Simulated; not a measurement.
The compound is IrSe2 (1T sheet).

The cell holds 3 atoms: 1 Ir and 2 Se. Cell: a = 3.696 Å, b = 3.696 Å, c = 29.947 Å, α = 90.0°, β = 90.0°, γ = 120.0°. Vacuum lies along c.

```xyz
3
Lattice="0.0000 -2.6133 2.6133 2.6133 0.0000 -2.6133 17.2899 17.2899 17.2899" Properties=species:S:1:pos:R:3
Ir    5.5060    5.5060    5.5060
Se    8.0064    5.3930    5.3930
Se    5.6190    3.0057    5.6190
```

The structure was relaxed with PBE. The structure was generated from a model, not taken from a measurement. The runs that relaxed it are not among those shown. The program's search for lower electronic states was switched off, so nothing shows that the state found is the lowest. Spin-orbit coupling is left out unless a run names it. PAW set soft_2, made with PBE.

A constrained-RPA run (non-magnetic PBE; Ir d + anion p, bands v9 to c2, 6×6×1 mesh, medium accuracy) builds 11 functions on bands 9.7 eV wide, with 17.0 electrons in the window. The bare on-site interaction is 14.7 eV and the bare J 0.57 eV.

Question: Estimate U, U′ and J.

On the Ir d shell, U = 6.32 eV (43 % of the bare value), U′ = 5.44 eV, J = 0.42 eV.

The parent state is non-magnetic and the interaction static (zero frequency); U depends on the window and the orbitals, so it belongs to this model alone. Spin-orbit coupling, which is strong for atoms this heavy, is left out. A window that holds the anion p bands defines a model with explicit ligands; its U belongs to that model and is not the U of DFT+U.

Measured cost: 18 min on 4 threads of Arm Neoverse V1, shared host (SCF and constrained RPA, PBE, IrSe2, 3 atoms, k-mesh 6×6×1, cutoff 420 eV, screening k-mesh 6×6×1).

[Paths, hosts, dates, memory and timing lines, banners, echoed tables and standing remarks are left out of the program output.]

[Logs are printed without paths, hosts, clocks, repeated set-up lines and the standing remarks that a program may print on its own settings, such as how far it seeks lower states.]

[Runs of the session that timed out or met a known fault of the program may be left out.]

[Hosts, paths, dates, database ids (printed as entryN), source tags and the programs' standing remarks are cut or masked in the printed files.]
